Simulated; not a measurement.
# Collinear magnetic orders of 1 ML Co on Mo(110), 1 substrate layers

Aim: find out whether 1 ML Co on Mo(110), 1 substrate layers carries moments, and which collinear order costs least.

Main program and level: unnamed code; PBE; plane-wave spin-polarised DFT, collinear, PAW, self-consistent single point; PAW set soft_1.

In doubt: warnings of the run leave room for a lower electronic state (steps 3, 4), so energies may not be the lowest and differences between runs may mislead.

## (1) Starting point

The cell holds 2 atoms: 1 Mo and 1 Co. Its edges and angles: a = 2.725 Å, b = 2.725 Å, c = 16.086 Å, α = 90.0°, β = 90.0°, γ = 109.5°. pseudomorphic film on a typed substrate lattice, hard-sphere layer spacings, unrelaxed, 14 A of vacuum. Vacuum lies along c.

Structure file:

```cif
data_structure
_symmetry_space_group_name_H-M 'P 1'
_symmetry_Int_Tables_number 1
_cell_length_a 2.7252
_cell_length_b 2.7252
_cell_length_c 16.0857
_cell_angle_alpha 90.000
_cell_angle_beta 90.000
_cell_angle_gamma 109.471
_cell_volume 112.63
loop_
_atom_site_label
_atom_site_type_symbol
_atom_site_fract_x
_atom_site_fract_y
_atom_site_fract_z
_atom_site_occupancy
Mo1 Mo 0.00000 0.00000 0.43517 1
Co2 Co 0.50000 0.50000 0.56483 1
```

## (2) Order 1, typed as ferro +

The first start has every moment pointing the same way.

Input file input.yaml:

```yaml
crystal:
  lattice:
    - [1.573415, -2.225145, 0.0]
    - [1.573415, 2.225145, 0.0]
    - [0.0, 0.0, 16.085698]
  atoms:
    - { symbol: Mo, position: [0.0, 0.0, 0.435169] }
    - { symbol: Co, position: [0.5, 0.5, 0.564831], spin: 2.0 }
magnetization:
  spin_polarized: true
kpoints:
  mp_grid: { grid: [14, 14, 1] }
hamiltonian:
  xc: pbe
  pseudopotentials: { kind: paw, paw: { folder: soft_1 } }
scf:
  occupations: { method: fermi_dirac, width: 0.1 }
checkpoint:
  write: ground.run
  compress: false
  write_wavefunctions: false
  write_every: 100000
```

Started as:

```bash
dft run input.yaml --threads 4 --pin off --max-ram 8192MiB --backend cpu --events-out ev --progress --plain --runs-dir out
```

Numbers of over 12 decimals in the logs are rounded to 6 here.

Output:

```text
Engine: dft, aarch64-unknown-linux-gnu
Pseudopotentials: kind: paw
Pseudopotential: Mo, paw, valence charge 14, recommended cutoff 420 eV (normal), soft_1/Mo.paw
Pseudopotential: Co, paw, valence charge 17, recommended cutoff 420 eV (normal), soft_1/Co.paw
Functional definition: PBE
  parameter kappa = 0.804
  parameter beta = 0.066725
  exchange = pbe_x(kappa = kappa, mu = beta*pi^2/3)
  correlation = pbe_c(beta = beta)
Crystal: 2 atoms, lattice volume = 112.635 Å³
Basis set: ecut = 420 eV, 2239 PW (Γ)
Bands: 21, of which v1, the nominal top of the filled ones, is band 16 counted from 1 (15 counted from 0)
Symmetry: 4 space group operations
Space group: Cmm2 (ITA 35), of the structure as read, at distance tolerance 4.8e-5 Å
Magnetic group: BNS 35.165 (UNI 263), of the structure as read, at distance tolerance 4.8e-5 Å
k-points: 57 of 196
Non-local potential: Mo, projectors of the file, l = 0: 3, l = 1: 2, l = 2: 2, l = 3: 1
Non-local potential: Co, projectors of the file, l = 0: 3, l = 1: 2, l = 2: 3, l = 3: 1
PAW form: soft (Blöchl's): semilocal exchange-correlation on the pseudo side does not see the compensation charge
PAW one-centre angular grid: Mo, 590 points (default); XC on 64 Gauss nodes
PAW one-centre angular grid: Co, 590 points (default); XC on 64 Gauss nodes
Initial density: superposition of atomic densities (neutral atoms: chi_scale 0, normalization atom)
Starting moments: Σ|m| = 2 μB on 1 of 2 sites
Initial wavefunctions: pseudopotential atomic-orbital guess
Functional: x = pbe(κ = 0.804, μ = 0.219515), c = pbe(β = 0.066725)
SCF iter   1: F=—  HF=-10079.526216 eV  |F-HF|=—  |Δ(HF+E_count)|=         —  Δρ=2.98e-2 (↑2.29e-2 ↓2.98e-2)  dr2=6.56e0  dr2_m=4.65e-2  M=1.702 μB ∫|m|=1.817 μB  β_m=0.30  ethr=3.10e-3  ⟨swp⟩=7.8  Hψ=12688  notcnv=0
Mixer restart at iter 1: flushing history
preconditioner: auto → LDOS  [metal: Δε(μ)=0.005 eV  Ē_g=4.737 eV  σ=0.100 eV  W_gap=0.01  n_scr=10 (ndim 8)  ℏωp=13.6 eV  f_vac=0.613  D(μ)=4.12/eV (n_scr^D=32)]
spin=Collinear: LDOS preconditioning applied to the charge; magnetization (m = ρ↑ − ρ↓) channel mixes plain (no charge-response kernel on spin).
SCF iter   2: F=—  HF=-10079.161579 eV  |F-HF|=—  |Δ(HF+E_count)|=   3.65e-1  Δρ=1.75e-2 (↑1.67e-2 ↓1.75e-2)  dr2=2.02e0  dr2_m=1.43e-2  M=1.777 μB ∫|m|=1.930 μB  β_m=0.47  ethr=3.10e-3  ⟨swp⟩=2.5  Hψ=4817  notcnv=0
SCF iter   3: F=—  HF=-10079.423916 eV  |F-HF|=—  |Δ(HF+E_count)|=   2.62e-1  Δρ=5.35e-3 (↑5.16e-3 ↓5.35e-3)  dr2=6.59e-2  dr2_m=8.91e-3  M=1.806 μB ∫|m|=2.036 μB  β_m=0.56  ethr=3.10e-3  ⟨swp⟩=2.7  Hψ=4229  notcnv=0
SCF iter   4: F=—  HF=-10079.528991 eV  |F-HF|=—  |Δ(HF+E_count)|=   1.05e-1  Δρ=4.87e-3 (↑2.58e-3 ↓4.87e-3)  dr2=3.90e-2  dr2_m=2.78e-3  M=1.740 μB ∫|m|=2.007 μB  β_m=0.61  ethr=2.13e-4  ⟨swp⟩=2.2  Hψ=4734  notcnv=0
SCF iter   5: F=—  HF=-10079.553875 eV  |F-HF|=—  |Δ(HF+E_count)|=   2.49e-2  Δρ=2.03e-3 (↑1.40e-3 ↓2.03e-3)  dr2=3.35e-3  dr2_m=2.56e-3  M=1.720 μB ∫|m|=2.005 μB  β_m=0.81  ethr=1.26e-4  ⟨swp⟩=2.0  Hψ=3814  notcnv=0
SCF iter   6: F=—  HF=-10079.556906 eV  |F-HF|=—  |Δ(HF+E_count)|=   3.03e-3  Δρ=1.43e-3 (↑5.39e-4 ↓1.43e-3)  dr2=3.70e-3  dr2_m=2.91e-4  M=1.712 μB ∫|m|=2.000 μB  β_m=0.74  ethr=1.08e-5  ⟨swp⟩=2.5  Hψ=4177  notcnv=0
SCF iter   7: F=—  HF=-10079.556504 eV  |F-HF|=—  |Δ(HF+E_count)|=   4.02e-4  Δρ=1.14e-4 (↑1.14e-4 ↓1.13e-4)  dr2=1.98e-5  dr2_m=7.21e-6  M=1.710 μB ∫|m|=2.002 μB  β_m=0.87  ethr=1.08e-5  ⟨swp⟩=2.1  Hψ=3233  notcnv=0
SCF iter   8: F=—  HF=-10079.556534 eV  |F-HF|=—  |Δ(HF+E_count)|=   3.04e-5  Δρ=6.40e-5 (↑5.39e-5 ↓6.40e-5)  dr2=2.64e-6  dr2_m=2.21e-6  M=1.709 μB ∫|m|=2.001 μB  β_m=0.94  ethr=6.39e-8  ⟨swp⟩=2.9  Hψ=5091  notcnv=0
SCF iter   9: F=—  HF=-10079.556539 eV  |F-HF|=—  |Δ(HF+E_count)|=   4.86e-6  Δρ=2.94e-5 (↑1.62e-5 ↓2.94e-5)  dr2=8.04e-7  dr2_m=1.78e-7  M=1.708 μB ∫|m|=2.000 μB  β_m=0.97  ethr=8.53e-9  ⟨swp⟩=2.0  Hψ=4251  notcnv=0
SCF iter  10: F=—  HF=-10079.556540 eV  |F-HF|=—  |Δ(HF+E_count)|=   9.94e-7  Δρ=1.46e-5 (↑1.46e-5 ↓1.05e-5)  dr2=6.34e-7  dr2_m=4.09e-8  M=1.708 μB ∫|m|=2.000 μB  β_m=0.94  ethr=2.59e-9  ⟨swp⟩=2.1  Hψ=4217  notcnv=0
SCF iter  11: F=—  HF=-10079.556540 eV  |F-HF|=—  |Δ(HF+E_count)|=   5.63e-8  Δρ=1.14e-5 (↑2.24e-6 ↓1.14e-5)  dr2=1.75e-7  dr2_m=3.35e-8  M=1.708 μB ∫|m|=2.000 μB  β_m=0.97  ethr=2.04e-9  ⟨swp⟩=2.6  Hψ=3879  notcnv=0
SCF iter  12: F=—  HF=-10079.556540 eV  |F-HF|=—  |Δ(HF+E_count)|=   8.13e-8  Δρ=3.51e-6 (↑2.73e-6 ↓3.51e-6)  dr2=3.17e-8  dr2_m=6.56e-10  M=1.708 μB ∫|m|=2.000 μB  β_m=0.84  ethr=5.66e-10  ⟨swp⟩=2.1  Hψ=3458  notcnv=0
SCF iter  13: F=-10079.556540 eV  HF=-10079.556540 eV  |F-HF|=2.53e-10  |Δ(HF+E_count)|=   5.35e-9  Δρ=6.50e-7 (↑5.44e-7 ↓6.50e-7)  dr2=9.22e-10  dr2_m=1.81e-10  M=1.708 μB ∫|m|=2.000 μB  ethr=1.02e-10  ⟨swp⟩=1.2  Hψ=7152  notcnv=0
SCF 1 converged in 13 iterations: F = -10079.556540 eV  dr2 = 9.22e-10
  greatest PAW one-centre occupation: 1.001 electrons in one spin orbital (limit 2), on the Co atom at site 1 (counted from 0), in its partial waves of l = 1
SCF converged after 13 iterations
Magnetization: 1.7077 μB (16.3538 up, 14.6462 down)
Absolute magnetization: 2.0118 μB (∫|ρ↑−ρ↓|, with the PAW one-centre terms)
Spin contamination: 0.1631 ħ² per cell (⟨S²⟩ above its minimum at these occupations)
Per-site moments (μB) at R_I (Å): [(-0.00450929, 1.077707), (1.758063, 1.077707)]
Free energy (F): -10079.556540 eV
Harris-Foulkes:  -10079.556540 eV  (|F-HF|=2.53e-10)
Internal energy: -10079.445069 eV  (E = F + TS)
E sigma→0 (E₀):  -10079.500804 eV
Entropy (-TS):   -0.111471 eV (-55.736 meV/atom)
Fermi energy:    1.290127 eV
--- Per-component energies (eV) ---
  E_band       = -862.057092
  E_kinetic    = 704.992214
  E_local      = -23287.376717  (includes V_loc(G=0)·N_el)
  E_nonlocal   = 586.787113
  E_hartree    = 11091.275511
  E_xc         = -262.541939
  E_vxc        = -330.328576  (∫ρ·V_xc dr)
  E_paw        = -4786.054108  (= ΣΔE_a)
  E_vpaw       = -718.679711  (= ΣTr[D̂ρ^β])
  E_aug_tail   = 0.000038  (compensation charges beyond the density's cutoff)
  E_ewald      = 5873.472818
  E_smearing   = -0.111471  (= −TS)
  E_closure    = -0.000000  (closes the sum)
  Σ components = -10079.556540   (vs F -10079.556540, Δ=0.00e0)
```

The job ended after 11 s (4 threads of Arm Neoverse V1, shared host; peak memory 0.55 GiB; 37 s of CPU time).

Site moment by atom:

```
atom  site moment (μB)
 Mo1              0.00
 Co2              1.76
```

The run ends ferromagnetic, with moments up to 1.76 μB.

## (3) Order 2, typed as antiferro q=(1/2,1/2,0) +−

Wavevectors q are in fractions of the reciprocal vectors of the first cell as typed.

Now an order with opposed moments, at the same cutoff and smearing.

The cell is doubled to 4 atoms to hold this order.

input.yaml, the sections that differ from step 2:

```yaml
crystal:
  lattice:
    - [3.14683, -4.45029, 0.0]
    - [3.14683, 0.0, 0.0]
    - [0.0, 0.0, 16.085698]
  atoms:
    - { symbol: Mo, position: [0.0, 0.0, 0.435169] }
    - { symbol: Mo, position: [0.5, 0.0, 0.435169] }
    - { symbol: Co, position: [0.0, 0.5, 0.564831], spin: 2.0 }
    - { symbol: Co, position: [0.5, 0.5, 0.564831], spin: -2.0 }
kpoints:
  mp_grid: { grid: [7, 14, 1] }
# magnetization, hamiltonian, scf, checkpoint: as in step 2
```

Output:

```text
[...]
Crystal: 4 atoms, lattice volume = 225.269 Å³
Basis set: ecut = 420 eV, 4429 PW (Γ)
Bands: 40, of which v1, the nominal top of the filled ones, is band 31 counted from 1 (30 counted from 0)
[... 1 set-up line left out ...]
[...]
k-points: 32 of 98
[...]
Starting moments: Σ|m| = 4 μB on 2 of 4 sites
Starting magnetic order: antiferromagnet; a translation exchanges its spin sublattices: spin-degenerate at every k-point
[...]
SCF iter   1: F=—  HF=-20158.629453 eV  |F-HF|=—  |Δ(HF+E_count)|=         —  Δρ=3.30e-2 (↑3.30e-2 ↓3.30e-2)  dr2=1.42e1  dr2_m=7.45e-1  M=0.000 μB ∫|m|=3.120 μB  β_m=0.30  ethr=3.10e-3  ⟨swp⟩=8.5  Hψ=5957  notcnv=0  defer=1
[...]
SCF iter  14: F=-20158.835376 eV  HF=-20158.835376 eV  |F-HF|=5.20e-10  |Δ(HF+E_count)|=   2.44e-7  Δρ=1.43e-6 (↑1.42e-6 ↓1.43e-6)  dr2=3.78e-9  dr2_m=2.75e-9  M=0.000 μB ∫|m|=3.396 μB  ethr=2.64e-11  ⟨swp⟩=1.0  Hψ=4340  notcnv=0
SCF 1 converged in 14 iterations: F = -20158.835376 eV  dr2 = 3.78e-9
[...]
WARN: an SCF from ferromagnetic starting moments (0.00, 0.00, -2.00, -2.00 Bohr magnetons, atom by atom) was not made, by what the run has read of turns of its moments that order reads lower: the deck asks for what bars it, or types moments that do (magnetization.spin_polarized, in the input reference, names some of the keys), or the run goes by scf.lower_state_search: light, the default, which as a rule tries one only behind a close that has lost an order of both signs, or on which an open d or half-filled 4f shell of a PAW file has lost a moment that was set nearer to Hund's than to what is left; [rest of the remark cut]
SCF converged after 14 iterations
Magnetization: 0.0000 μB (31.0000 up, 31.0000 down)
Absolute magnetization: 3.4154 μB (∫|ρ↑−ρ↓|, with the PAW one-centre terms)
[...]
Per-site moments (μB) at R_I (Å): [(0.00600268, 1.077707), (-0.00600268, 1.077707), (1.498984, 1.077707), (-1.498984, 1.077707)]
Free energy (F): -20158.835376 eV
[...]
Internal energy: -20158.537352 eV  (E = F + TS)
E sigma→0 (E₀):  -20158.686364 eV
Entropy (-TS):   -0.298024 eV (-74.506 meV/atom)
Fermi energy:    1.218118 eV
[...]
```

Elapsed: 12 s, on 4 threads; peak memory 0.68 GiB.

Site moment by atom:

```
atom  site moment (μB)
 Mo1              0.01
 Mo2             -0.01
 Co3              1.50
 Co4             -1.50
```

The run ends antiferromagnetic, with moments up to 1.50 μB, 69.4 meV an atom above the first run in free energy.

## (4) Start 3: antiferro q=(0,1/2,0) +−

A self-consistent run from these starting moments shows which magnetic state they lead to.

This order needs a doubled cell of 4 atoms.

This run holds the same structure in another cell (a 5.450 → 2.725 Å, b 3.147 → 5.450 Å, γ 54.7 → 109.5°).

input.yaml, the sections that differ from step 3:

```yaml
crystal:
  lattice:
    - [1.573415, -2.225145, 0.0]
    - [3.14683, 4.45029, 0.0]
    - [0.0, 0.0, 16.085698]
  atoms:
    - { symbol: Mo, position: [0.0, 0.0, 0.435169] }
    - { symbol: Mo, position: [0.0, 0.5, 0.435169] }
    - { symbol: Co, position: [0.5, 0.25, 0.564831], spin: 2.0 }
    - { symbol: Co, position: [0.5, 0.75, 0.564831], spin: -2.0 }
kpoints:
  mp_grid: { grid: [14, 7, 1] }
# magnetization, hamiltonian, scf, checkpoint: as in step 3
```

Output:

```text
[...]
Crystal: 4 atoms, lattice volume = 225.269 Å³
Basis set: ecut = 420 eV, 4425 PW (Γ)
Bands: 40, of which v1, the nominal top of the filled ones, is band 31 counted from 1 (30 counted from 0)
Symmetry: 2 space group operations
[...]
k-points: 50 of 98
[...]
Starting moments: Σ|m| = 4 μB on 2 of 4 sites
[...]
Absolute magnetization: 3.7829 μB (∫|ρ↑−ρ↓|, with the PAW one-centre terms)
[...]
Per-site moments (μB) at R_I (Å): [(-1.263951799364406e-16, 1.077707), (1.4270322107521341e-16, 1.077707), (1.676196, 1.077707), (-1.676196, 1.077707)]
Free energy (F): -20159.005635 eV
[...]
Internal energy: -20158.783289 eV  (E = F + TS)
E sigma→0 (E₀):  -20158.894462 eV
Entropy (-TS):   -0.222346 eV (-55.587 meV/atom)
Fermi energy:    1.275448 eV
[...]
[key lines of the parts left out:]
SCF converged after 13 iterations
Magnetization: 0.0000 μB (31.0000 up, 31.0000 down)
```

The job ended after 15 s (4 threads; peak memory 0.82 GiB).

Site moment by atom:

| atom | site moment (μB) |
| --- | --- |
| Mo1 | 0.00 |
| Mo2 | 0.00 |
| Co3 | 1.68 |
| Co4 | -1.68 |

The run ends antiferromagnetic, with moments up to 1.68 μB, 26.9 meV an atom above the first run in free energy.

## (5) Ranking

Lowest of the starts tried; no proof of the ground state. Ranking, by row:

```csv
typed order,final state,order kept,energy over the lowest (meV an atom),energy (meV a magnetic atom),largest moment (μB),net moment (μB a cell),atoms
ferro +,ferromagnetic,yes,0,0,1.758,1.708,2
"antiferro q=(0,1/2,0) +-",antiferromagnetic,yes,26.86,53.72,1.676,0,4
"antiferro q=(1/2,1/2,0) +-",antiferromagnetic,yes,69.43,138.9,1.499,0,4
```

## (6) Do the couplings give these energies?

Couplings from a run on the lowest state (constrained moments), for some of the shells:

```
 pair  distance (Å)  mean J (meV)  range within the shell (meV)
Co–Co          2.73          15.6                             0
Co–Co          3.15         -3.08                             0
Co–Co          4.45         0.201                             0
Co–Co          5.22        -0.566                             0
Co–Co          5.45         0.426                             0
Co–Co          6.29         0.171                             0
```

With E = −Σ J e·e over ordered pairs, summed pair by pair out to 6.86 Å, the orders cost (meV a magnetic atom):

```csv
typed order,self-consistent,from the couplings
ferro +,0.0,0.0
"antiferro q=(0,1/2,0) +-",53.7,48.1
"antiferro q=(1/2,1/2,0) +-",138.9,119.1
```

## (7) Results

```
lowest state found                : ferromagnetic (typed ferro +)
largest site moment in that state : 1.76 μB
net moment a cell in that state   : 1.71 μB
next state                        : antiferromagnetic, 53.7 meV a magnetic atom higher
```

Of the runs that finished, the ferromagnetic state from the start «ferro +» lies lowest, with moments up to 1.76 μB, 54 meV a magnetic atom below the next, an antiferromagnetic state. The couplings rank the orders as the self-consistent runs do; the largest miss is 19.7 meV, on an order at 139 meV.

To bear in mind: Only free energies at a smearing of 0.1 eV are compared; with states at the Fermi level the differences shift at zero width. Only the starts of this study were tried, which is no proof of the ground state: further patterns and wavevectors are not in the ranking.

[Logs and program files are shortened in this print: banners, set-up blocks, solver, clock and traceback lines can be left out without a mark of their own.]

[Logs are printed without paths, hosts, clocks, repeated set-up lines and the standing remarks that a program may print on its own settings, such as how far it seeks lower states.]

[Hosts, paths, dates, database ids (printed as entryN), source tags and the programs' standing remarks are cut or masked in the printed files.]

[Where a cell is said to come from a database of computed structures, the database is the Materials Project.]
